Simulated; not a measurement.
## The 1T-ZrS2 bilayer (AA) between two gates

Wanted: Fermi level and gate voltage of the 1T-ZrS2 bilayer (AA) as it is charged.

Calculated with an electronic-structure code; plane-wave DFT, PBE-D3(BJ), built-in PAW.

## 1. The starting structure

The cell holds 6 atoms: 4 S and 2 Zr. Its edges and angles: a = 3.680 Å, b = 3.680 Å, c = 49.602 Å, α = 90.0°, β = 90.0°, γ = 120.0°. Regions: layer 1: 1T-ZrS2, 3 atoms (2 S and 1 Zr); layer 2: 1T-ZrS2, 3 atoms (2 S and 1 Zr). Vacuum lies along c.

## 2. Relaxing the slab

The starting cell is a guess, so the in-plane lattice and the atoms are relaxed first, with the slab cut off from its images along the normal.

Contents of input.yaml:

```yaml
crystal:
  lattice:
    - [3.68, 0.0, 0.0]
    - [-1.84, 3.1869734859, 0.0]
    - [0.0, 0.0, 49.6016082617]
  atoms:
    - { symbol: S, position: [0.6666666667, 0.3333333333, 0.4062368279] }
    - { symbol: Zr, position: [0.0, 0.0, 0.4379979365] }
    - { symbol: S, position: [0.3333333333, 0.6666666667, 0.4697590451] }
    - { symbol: S, position: [0.6666666667, 0.3333333333, 0.5302409549] }
    - { symbol: Zr, position: [0.0, 0.0, 0.5620020635] }
    - { symbol: S, position: [0.3333333333, 0.6666666667, 0.5937631721] }
  periodic: [true, true, false]
kpoints:
  mp_grid: { grid: [12, 12, 1] }
hamiltonian:
  xc: pbe
  dispersion: d3bj
scf:
  occupations: { method: fermi_dirac, width: 0.05 }
  convergence: { dr2_threshold: 1.0e-09 }
relax:
  f_tol: 0.004
  max_steps: 90
  cell: {}
output:
  write_potential: true
  write_density: true
  volumetric_format: npy
```

The run is started by

```sh
$ dft run input.yaml --threads 4 --pin off --max-ram 16384MiB --backend cpu --events-out ev --progress --plain --runs-dir out
```

Numbers of over 12 decimals in the logs are rounded to 6 here.

Output:

```text
Warning: relax.cell: scf.convergence.dr2_threshold = 1e-9 eV is looser than the 1.61051307907e-10 eV advised for a relaxation that steers and ends on the stress (1e-10 eV for each atom of the cell: 6, times the square of relax.cell.stress_2d_tol = 0.05 N/m over 19.3 Å (the atoms' height at the walk's start and 5 Å past either face), 2.590e-2 GPa, over a crystal's default 0.05). What an SCF threshold leaves in a stress goes as its square root, and in the free energy as the threshold itself, and one threshold admits the most on a small cell: [figures from the program's tests cut] Set scf.convergence.dr2_threshold to 1.61051307907e-10 eV or tighter. [rest of the remark cut]
Engine: dft, aarch64-unknown-linux-gnu
Pseudopotentials: kind: paw
Pseudopotential: S, paw, valence charge 6, recommended cutoff 420 eV (normal), S.paw
Pseudopotential: Zr, paw, valence charge 12, recommended cutoff 420 eV (normal), Zr.paw
Functional definition: PBE
  parameter kappa = 0.804
  parameter beta = 0.066725
  exchange = pbe_x(kappa = kappa, mu = beta*pi^2/3)
  correlation = pbe_c(beta = beta)
Crystal: 6 atoms, lattice volume = 581.731 Å³
Basis set: ecut = 420 eV, 11349 PW (Γ), exchange–correlation on 50×50×720 points (8 copies of the dense FFT grid, shifted against one another)
Bands: 30, of which v1, the nominal top of the filled ones, is band 24 counted from 1 (23 counted from 0)
Symmetry: 12 space group operations
Space group: P-3m1 (ITA 164), of the structure as read, at distance tolerance 8.3e-5 Å
k-points: 19 of 144
Non-local potential: S, projectors of the file, l = 0: 2, l = 1: 2, l = 2: 2
Non-local potential: Zr, projectors of the file, l = 0: 3, l = 1: 2, l = 2: 2, l = 3: 2
PAW form: soft (Blöchl's): semilocal exchange-correlation on the pseudo side does not see the compensation charge
PAW one-centre angular grid: S, 110 points (default); XC on 64 Gauss nodes
PAW one-centre angular grid: Zr, 590 points (default); XC on 64 Gauss nodes
Initial density: superposition of atomic densities (neutral atoms: chi_scale 0, normalization atom), corrected by the library's trained network
Initial wavefunctions: pseudopotential atomic-orbital guess
Functional: x = pbe(κ = 0.804, μ = 0.219515), c = pbe(β = 0.066725)
SCF iter   1: F=—  HF=-11986.627557 eV  |F-HF|=—  |Δ(HF+E_count)|=         —  Δρ=6.81e-4  dr2=1.58e-2  ethr=1.77e-3  ⟨swp⟩=10.5  Hψ=3588  notcnv=0
preconditioner: auto → Resta (q_TF=auto, 1.800 Å⁻¹)  ε∞=2.6  [insulator: Δε(μ)=0.740 eV  Ē_g=6.880 eV  σ=0.050 eV  W_gap=1.00  n_scr=28 (ndim 8)  ℏωp=8.7 eV  f_vac=0.738  D(μ)=0.00/eV (n_scr^D=0)  ε∞_Penn≈2.6  vacuum switching on, ρ_ref=3.4e-3 e/Å³]
SCF iter   2: F=—  HF=-11986.628005 eV  |F-HF|=—  |Δ(HF+E_count)|=   4.48e-4  Δρ=6.56e-4  dr2=1.68e-2  ethr=3.30e-5  ⟨swp⟩=3.4  Hψ=1379  notcnv=0  defer=9
SCF iter   3: F=—  HF=-11986.626600 eV  |F-HF|=—  |Δ(HF+E_count)|=   1.40e-3  Δρ=2.11e-4  dr2=6.32e-4  ethr=3.30e-5  ⟨swp⟩=2.0  Hψ=710  notcnv=0  defer=9
SCF iter   4: F=—  HF=-11986.627331 eV  |F-HF|=—  |Δ(HF+E_count)|=   7.32e-4  Δρ=8.09e-5  dr2=1.04e-4  ethr=1.32e-6  ⟨swp⟩=3.2  Hψ=1176  notcnv=0  defer=9
SCF iter   5: F=—  HF=-11986.627422 eV  |F-HF|=—  |Δ(HF+E_count)|=   9.05e-5  Δρ=4.93e-5  dr2=4.43e-5  ethr=2.16e-7  ⟨swp⟩=2.9  Hψ=1101  notcnv=0  defer=9
SCF iter   6: F=—  HF=-11986.627483 eV  |F-HF|=—  |Δ(HF+E_count)|=   6.10e-5  Δρ=1.35e-5  dr2=3.09e-6  ethr=9.22e-8  ⟨swp⟩=2.5  Hψ=867  notcnv=0  defer=9
SCF iter   7: F=—  HF=-11986.627542 eV  |F-HF|=—  |Δ(HF+E_count)|=   5.89e-5  Δρ=5.03e-6  dr2=1.81e-7  ethr=6.44e-9  ⟨swp⟩=3.0  Hψ=1108  notcnv=0  defer=9
SCF iter   8: F=—  HF=-11986.627543 eV  |F-HF|=—  |Δ(HF+E_count)|=   8.52e-7  Δρ=9.91e-7  dr2=7.56e-9  ethr=3.78e-10  ⟨swp⟩=3.2  Hψ=1153  notcnv=0  defer=9
SCF iter   9: F=-11986.627543 eV  HF=-11986.627543 eV  |F-HF|=1.60e-9  |Δ(HF+E_count)|=   2.33e-8  Δρ=2.72e-7  dr2=4.85e-10  ethr=2.08e-12  ⟨swp⟩=12.4  Hψ=4958  notcnv=0
SCF 1 converged in 9 iterations: F = -11986.627543 eV  dr2 = 4.85e-10
  greatest PAW one-centre occupation: 0.995 electrons in one spin orbital (limit 2), on the Zr atom at site 4 (counted from 0), in its partial waves of l = 0
relax step   1: F+E_penalty+E_count = -11986.62754259 eV  Δ(F+E_penalty+E_count) = +0.000e0 eV  max|allowed force component| = 1.362e0 eV/Å  Δτ_max = 0.0000 Å  P = -7.550 N/m  Ω = 581.731 Å³  fix = [c, alpha, beta]  reactions: c +0.000 N/m  (9 SCF iters, accepted)
Crystal: 6 atoms, lattice volume = 573.076 Å³
Basis set: ecut = 420 eV, 11013 PW (Γ), exchange–correlation on 50×50×720 points (8 copies of the dense FFT grid, shifted against one another)
Initial density: handed on by an earlier stage of this run
Initial wavefunctions: those handed on with the density
iter 1 solved again at ethr=1.23e-3 eV; its pass at ethr=3.10e-3 eV (dr2=5.92e-1 eV) is discarded
SCF iter   1: F=—  HF=-11987.030370 eV  |F-HF|=—  |Δ(HF+E_count)|=         —  Δρ=5.41e-3  dr2=6.68e-1  ethr=1.23e-3  ⟨swp⟩=2.0  Hψ=4221  notcnv=0
preconditioner: auto → Resta (q_TF=auto, 1.805 Å⁻¹)  ε∞=2.5  [insulator: Δε(μ)=1.162 eV  Ē_g=7.183 eV  σ=0.050 eV  W_gap=1.00  n_scr=28 (ndim 8)  ℏωp=8.8 eV  f_vac=0.745  D(μ)=0.00/eV (n_scr^D=0)  ε∞_Penn≈2.5  vacuum switching on, ρ_ref=3.7e-3 e/Å³]
SCF iter   2: F=—  HF=-11986.904998 eV  |F-HF|=—  |Δ(HF+E_count)|=   1.25e-1  Δρ=2.76e-3  dr2=8.69e-2  ethr=1.23e-3  ⟨swp⟩=3.1  Hψ=1057  notcnv=0
SCF iter   3: F=—  HF=-11986.885346 eV  |F-HF|=—  |Δ(HF+E_count)|=   1.97e-2  Δρ=9.97e-4  dr2=7.48e-3  ethr=1.81e-4  ⟨swp⟩=3.0  Hψ=1227  notcnv=0
SCF iter   4: F=—  HF=-11986.884438 eV  |F-HF|=—  |Δ(HF+E_count)|=   9.08e-4  Δρ=3.89e-4  dr2=2.96e-3  ethr=1.56e-5  ⟨swp⟩=3.2  Hψ=1238  notcnv=0
SCF iter   5: F=—  HF=-11986.884205 eV  |F-HF|=—  |Δ(HF+E_count)|=   2.33e-4  Δρ=2.02e-4  dr2=5.42e-4  ethr=6.17e-6  ⟨swp⟩=2.8  Hψ=871  notcnv=0
SCF iter   6: F=—  HF=-11986.884195 eV  |F-HF|=—  |Δ(HF+E_count)|=   9.50e-6  Δρ=6.98e-5  dr2=4.43e-5  ethr=1.13e-6  ⟨swp⟩=2.7  Hψ=885  notcnv=0
SCF iter   7: F=—  HF=-11986.884206 eV  |F-HF|=—  |Δ(HF+E_count)|=   1.05e-5  Δρ=1.80e-5  dr2=3.36e-6  ethr=9.23e-8  ⟨swp⟩=3.1  Hψ=1135  notcnv=0
SCF iter   8: F=—  HF=-11986.884265 eV  |F-HF|=—  |Δ(HF+E_count)|=   5.97e-5  Δρ=3.07e-6  dr2=7.39e-8  ethr=7.01e-9  ⟨swp⟩=3.2  Hψ=1145  notcnv=0
SCF iter   9: F=—  HF=-11986.884265 eV  |F-HF|=—  |Δ(HF+E_count)|=   6.13e-8  Δρ=6.42e-7  dr2=9.33e-9  ethr=1.54e-10  ⟨swp⟩=3.3  Hψ=1256  notcnv=0
SCF iter  10: F=-11986.884265 eV  HF=-11986.884265 eV  |F-HF|=2.91e-11  |Δ(HF+E_count)|=  6.46e-10  Δρ=1.22e-7  dr2=1.43e-10  ethr=2.08e-12  ⟨swp⟩=9.7  Hψ=5008  notcnv=0
[...]
SCF iter   4: F=—  HF=-11987.021793 eV  |F-HF|=—  |Δ(HF+E_count)|=   5.34e-4  Δρ=8.60e-4  dr2=7.99e-3  ethr=6.20e-5  ⟨swp⟩=2.7  Hψ=1020  notcnv=0
SCF iter   5: F=—  HF=-11987.021010 eV  |F-HF|=—  |Δ(HF+E_count)|=   7.84e-4  Δρ=2.35e-4  dr2=2.06e-4  ethr=1.66e-5  ⟨swp⟩=2.9  Hψ=1003  notcnv=0
SCF iter   6: F=—  HF=-11987.021094 eV  |F-HF|=—  |Δ(HF+E_count)|=   8.47e-5  Δρ=5.35e-5  dr2=8.28e-6  ethr=4.28e-7  ⟨swp⟩=3.2  Hψ=1242  notcnv=0
SCF iter   7: F=—  HF=-11987.021197 eV  |F-HF|=—  |Δ(HF+E_count)|=   1.03e-4  Δρ=1.06e-5  dr2=4.72e-7  ethr=1.72e-8  ⟨swp⟩=3.3  Hψ=1307  notcnv=0
SCF iter   8: F=—  HF=-11987.021252 eV  |F-HF|=—  |Δ(HF+E_count)|=   5.54e-5  Δρ=2.23e-6  dr2=2.31e-8  ethr=9.83e-10  ⟨swp⟩=3.2  Hψ=1190  notcnv=0
SCF iter   9: F=—  HF=-11987.021253 eV  |F-HF|=—  |Δ(HF+E_count)|=   3.09e-8  Δρ=4.54e-7  dr2=2.13e-9  ethr=4.82e-11  ⟨swp⟩=3.3  Hψ=1249  notcnv=0
SCF iter  10: F=-11987.021253 eV  HF=-11987.021253 eV  |F-HF|=2.91e-11  |Δ(HF+E_count)|=   2.36e-9  Δρ=1.19e-7  dr2=1.42e-10  ethr=2.08e-12  ⟨swp⟩=11.4  Hψ=4497  notcnv=0
SCF 3 converged in 10 iterations: F = -11987.021253 eV  dr2 = 1.42e-10
relax step   3: F+E_penalty+E_count = -11987.02125253 eV  Δ(F+E_penalty+E_count) = -1.370e-1 eV  max|allowed force component| = 6.885e-2 eV/Å  Δτ_max = 0.1935 Å  P = -0.815 N/m  Ω = 572.643 Å³  energy of the carried Pulay correction = +1.823e-4 eV  fix = [c, alpha, beta]  reactions: c -0.000 N/m  (10 SCF iters, accepted)
[...]
relax step   4: F+E_penalty+E_count = -11987.00753676 eV  Δ(F+E_penalty+E_count) = +1.372e-2 eV  max|allowed force component| = 1.535e-1 eV/Å  Δτ_max = 0.1950 Å  P = +0.023 N/m  Ω = 569.371 Å³  energy of the carried Pulay correction = +2.486e-4 eV  fix = [c, alpha, beta]  (10 SCF iters, rejected (line search))
[...]
relax step   5: F+E_penalty+E_count = -11987.02774647 eV  Δ(F+E_penalty+E_count) = -6.494e-3 eV  max|allowed force component| = 2.077e-2 eV/Å  Δτ_max = 0.0527 Å  P = -0.038 N/m  Ω = 569.994 Å³  energy of the carried Pulay correction = +2.360e-4 eV  fix = [c, alpha, beta]  reactions: c -0.000 N/m  (10 SCF iters, accepted)
[...]
relax step   6: F+E_penalty+E_count = -11987.02851019 eV  Δ(F+E_penalty+E_count) = -7.637e-4 eV  max|allowed force component| = 3.018e-3 eV/Å  Δτ_max = 0.0242 Å  P = +0.026 N/m  Ω = 569.420 Å³  energy of the carried Pulay correction = +2.477e-4 eV  fix = [c, alpha, beta]  reactions: c +0.000 N/m  (9 SCF iters, accepted)
Initial wavefunctions: pseudopotential atomic-orbital guess (no wavefunctions were taken with the density)
iter 1 solved again at ethr=6.08e-8 eV; its pass at ethr=3.10e-3 eV (dr2=2.92e-5 eV) is discarded
SCF iter   1: F=—  HF=-11987.028229 eV  |F-HF|=—  |Δ(HF+E_count)|=         —  Δρ=9.26e-6  dr2=5.98e-8  ethr=6.08e-8  ⟨swp⟩=6.6  Hψ=6642  notcnv=0
preconditioner: auto → Resta (q_TF=auto, 1.807 Å⁻¹)  ε∞=2.5  [insulator: Δε(μ)=1.010 eV  Ē_g=7.250 eV  σ=0.050 eV  W_gap=1.00  n_scr=28 (ndim 8)  ℏωp=8.8 eV  f_vac=0.750  D(μ)=0.00/eV (n_scr^D=0)  ε∞_Penn≈2.5  vacuum switching on, ρ_ref=3.8e-3 e/Å³]
SCF iter   2: F=—  HF=-11987.028233 eV  |F-HF|=—  |Δ(HF+E_count)|=   4.29e-6  Δρ=4.69e-6  dr2=1.71e-8  ethr=1.25e-10  ⟨swp⟩=3.8  Hψ=1694  notcnv=0
SCF iter   3: F=—  HF=-11987.028233 eV  |F-HF|=—  |Δ(HF+E_count)|=   4.55e-8  Δρ=1.39e-6  dr2=2.21e-8  ethr=3.57e-11  ⟨swp⟩=2.5  Hψ=1102  notcnv=0
SCF iter   4: F=—  HF=-11987.028233 eV  |F-HF|=—  |Δ(HF+E_count)|=  7.99e-10  Δρ=3.47e-7  dr2=1.19e-9  ethr=3.57e-11  ⟨swp⟩=2.8  Hψ=954  notcnv=0
SCF iter   5: F=-11987.028233 eV  HF=-11987.028233 eV  |F-HF|=2.35e-10  |Δ(HF+E_count)|=  9.82e-11  Δρ=1.54e-7  dr2=2.10e-10  ethr=2.08e-12  ⟨swp⟩=15.8  Hψ=4929  notcnv=0
SCF 7 converged in 5 iterations: F = -11987.028233 eV  dr2 = 2.10e-10
relax step   7: F+E_penalty+E_count = -11987.02823335 eV  Δ(F+E_penalty+E_count) = +2.768e-4 eV  max|allowed force component| = 3.013e-3 eV/Å  Δτ_max = 0.0000 Å  P = +0.027 N/m  Ω = 569.420 Å³  fix = [c, alpha, beta]  reactions: c +0.000 N/m  stress off target by 2.70e-2 N/m on what of the cell is left free  SCF on the basis re-selected at this cell (its energy is not comparable with the rows above)  (5 SCF iters)
basis re-selected at this cell: Δ(F+E_penalty+E_count) = +2.768e-4 eV, ΔP = +0.001 N/m vs the last step (what re-selecting the basis moved, of the pressure what is left beyond the Pulay correction that the steps carried, after the strain that the cell walked since its last selection, with what the two solves' SCF thresholds leave and, on support functions, any second-order correction that the steps lacked; it is no m [...]
WARN: The output density's exchange-correlation potential varies sharply where the density is thin. Do not read a vacuum level from v_tot or v_xc, or from such a field of the output density. On a cell that repeats whose density bears no net charge and no dipole along the vacuum's axis use v_es (v_loc + v_h of the components); under efield.dipole_correction with no amplitude use v_es + v_field, which holds any externa [...]
SCF converged after 5 iterations
Free energy (F): -11987.028233 eV
Harris-Foulkes:  -11987.028233 eV  (|F-HF|=2.35e-10)
Internal energy: -11987.028231 eV  (E = F + TS)
E sigma→0 (E₀):  -11987.028232 eV
Entropy (-TS):   -0.000003 eV (-0.000 meV/atom)
Fermi energy:    -5.892292 eV
--- Per-component energies (eV) ---
  E_band       = -971.245117
  E_kinetic    = 1094.292577
  E_local      = -162745.869083  (includes V_loc(G=0)·N_el)
  E_nonlocal   = 269.272617
  E_hartree    = 80661.920372
  E_xc         = -714.041630
  E_vxc        = -734.323215  (∫ρ·V_xc dr)
  E_paw        = -8307.712260  (= ΣΔE_a)
  E_vpaw       = -178.456471  (= ΣTr[D̂ρ^β])
  E_aug_tail   = 0.000054  (compensation charges beyond the density's cutoff)
  E_ewald      = 77756.914583
  E_disp       = -1.805459  (pairwise vdW)
  E_smearing   = -0.000003  (= −TS)
  E_closure    = 0.000000  (closes the sum)
  Σ components = -11987.028233   (vs F -11987.028233, Δ=0.00e0)
--- Forces (eV/Å), atoms counted from 1 ---
  atom   1  S     -0.00000000     0.00000000     0.00104023
  atom   2  Zr     0.00000000    -0.00000000     0.00301328
  atom   3  S      0.00000000    -0.00000000    -0.00136058
  atom   4  S      0.00000000     0.00000000     0.00136058
  atom   5  Zr    -0.00000000     0.00000000    -0.00301328
  atom   6  S      0.00000000    -0.00000000    -0.00104023
  max |Σ_I F_I| component: 1.85e-17 eV/Å
--- 2D stress c σ (N/m, compression-positive) ---
        0.027011       0.000000      -0.000000
       -0.000000       0.027011      -0.000000
       -0.000000      -0.000000       0.000000
  P = ½ c Tr σ = 0.0270 N/m
--- Band table (eV; the first three rows and the last of 19) ---
  k-point 0: bands = [... 20 lower, -6.4759, -6.4759, -6.3792, -6.3792, -4.7357, -4.7357, -4.7110, -4.7110, ... 2 higher]
  k-point 1: bands = [... 20 lower, -6.8511, -6.6879, -6.6054, -6.5767, -4.6742, -4.6397, -4.4864, -4.4593, ... 2 higher]
  k-point 2: bands = [... 20 lower, -7.0860, -7.0635, -6.9371, -6.5668, -4.7407, -4.7180, -3.9871, -3.9820, ... 2 higher]
  k-point 18: bands = [... 20 lower, -8.1949, -8.1773, -8.1773, -7.8401, -3.9848, -3.9212, -3.3447, -3.3447, ... 2 higher]
  the weakly bound empty levels are not read free of the cell's end (no_gap_told)
--- Relaxed structure (6 steps of the walk, 5 accepted, 1 SCFs on fresh bases) ---
  F+E_penalty+E_count = -11987.02823335 eV   max|allowed force component| = 3.013e-3 eV/Å   (the final SCF, on the basis selected at the relaxed cell)
  cell:  # Å, volume = 569.4196 Å³
    - [3.640852, 0.0, 0]
    - [-1.820426, 3.153070, 0]
    - [0, 0, 49.6016082617]
  atoms:
    - { symbol: S, position: [0.666667, 0.333333, 0.412617] }
    - { symbol: Zr, position: [0, 0, 0.442089] }
    - { symbol: S, position: [0.333333, 0.666667, 0.471505] }
    - { symbol: S, position: [0.666667, 0.333333, 0.528495] }
    - { symbol: Zr, position: [0, 0, 0.557911] }
    - { symbol: S, position: [0.333333, 0.666667, 0.587383] }
```

It took 52 s on 4 threads of Arm Neoverse V1, shared host; peak memory 1.1 GiB.

The steps of the relaxation:

```tsv
step	energy less that of the first step (eV)	largest force component (eV/Å)	volume (Å³)
1	0.0000	1.3619	581.73
2	-0.2567	0.8664	573.08
3	-0.3937	0.0689	572.64
4	-0.3800	0.1535	569.37
5	-0.4002	0.0208	569.99
6	-0.4010	0.0030	569.42
7*	-0.4007	0.0030	569.42
```

Relaxation steps marked * repeat the geometry before them on a plane-wave basis chosen anew for their cell, so energy and pressure can jump there. Relaxation step 4 was tried and not accepted.

The run keeps the 12 symmetry operations that it works with, so distortions that break them were not tested.

```tsv
cell as run	before	after	change
a (Å)	3.680	3.641	-1.1 %
b (Å)	3.680	3.641	-1.1 %
```

The atoms that moved most (Å, along periodic axes as changes of fractional coordinates times the final cell, across vacuum about the mean position):

```tsv
atom	dx	dy	dz	length
S1	0.000	0.000	0.316	0.316
S6	0.000	0.000	-0.316	0.316
Zr2	0.000	0.000	0.203	0.203
Zr5	0.000	0.000	-0.203	0.203
S4	0.000	0.000	-0.087	0.087
S3	0.000	0.000	0.087	0.087
```

Final coordinates:

```xyz
6
Lattice="3.6409 0.0000 0.0000 -1.8204 3.1531 0.0000 0.0000 0.0000 49.6016" Properties=species:S:1:pos:R:3
S     1.8204    1.0510   20.4665
Zr    0.0000    0.0000   21.9283
S     0.0000    2.1020   23.3874
S     1.8204    1.0510   26.2142
Zr    0.0000    0.0000   27.6733
S     0.0000    2.1020   29.1351
```

The lattice constant a goes from 3.680 to 3.641 Å.

[end of part 1 of 3]

[Logs are printed without paths, hosts, clocks, repeated set-up lines and the standing remarks that a program may print on its own settings, such as how far it seeks lower states.]

[Hosts, paths, dates, database ids (printed as entryN), source tags and the programs' standing remarks are cut or masked in the printed files.]

[Maps of the electrostatic potential energy from the program leave out the sawtooth potential of an applied field or a dipole correction, so their vacuum need not be flat; planar profiles and work functions include it.]
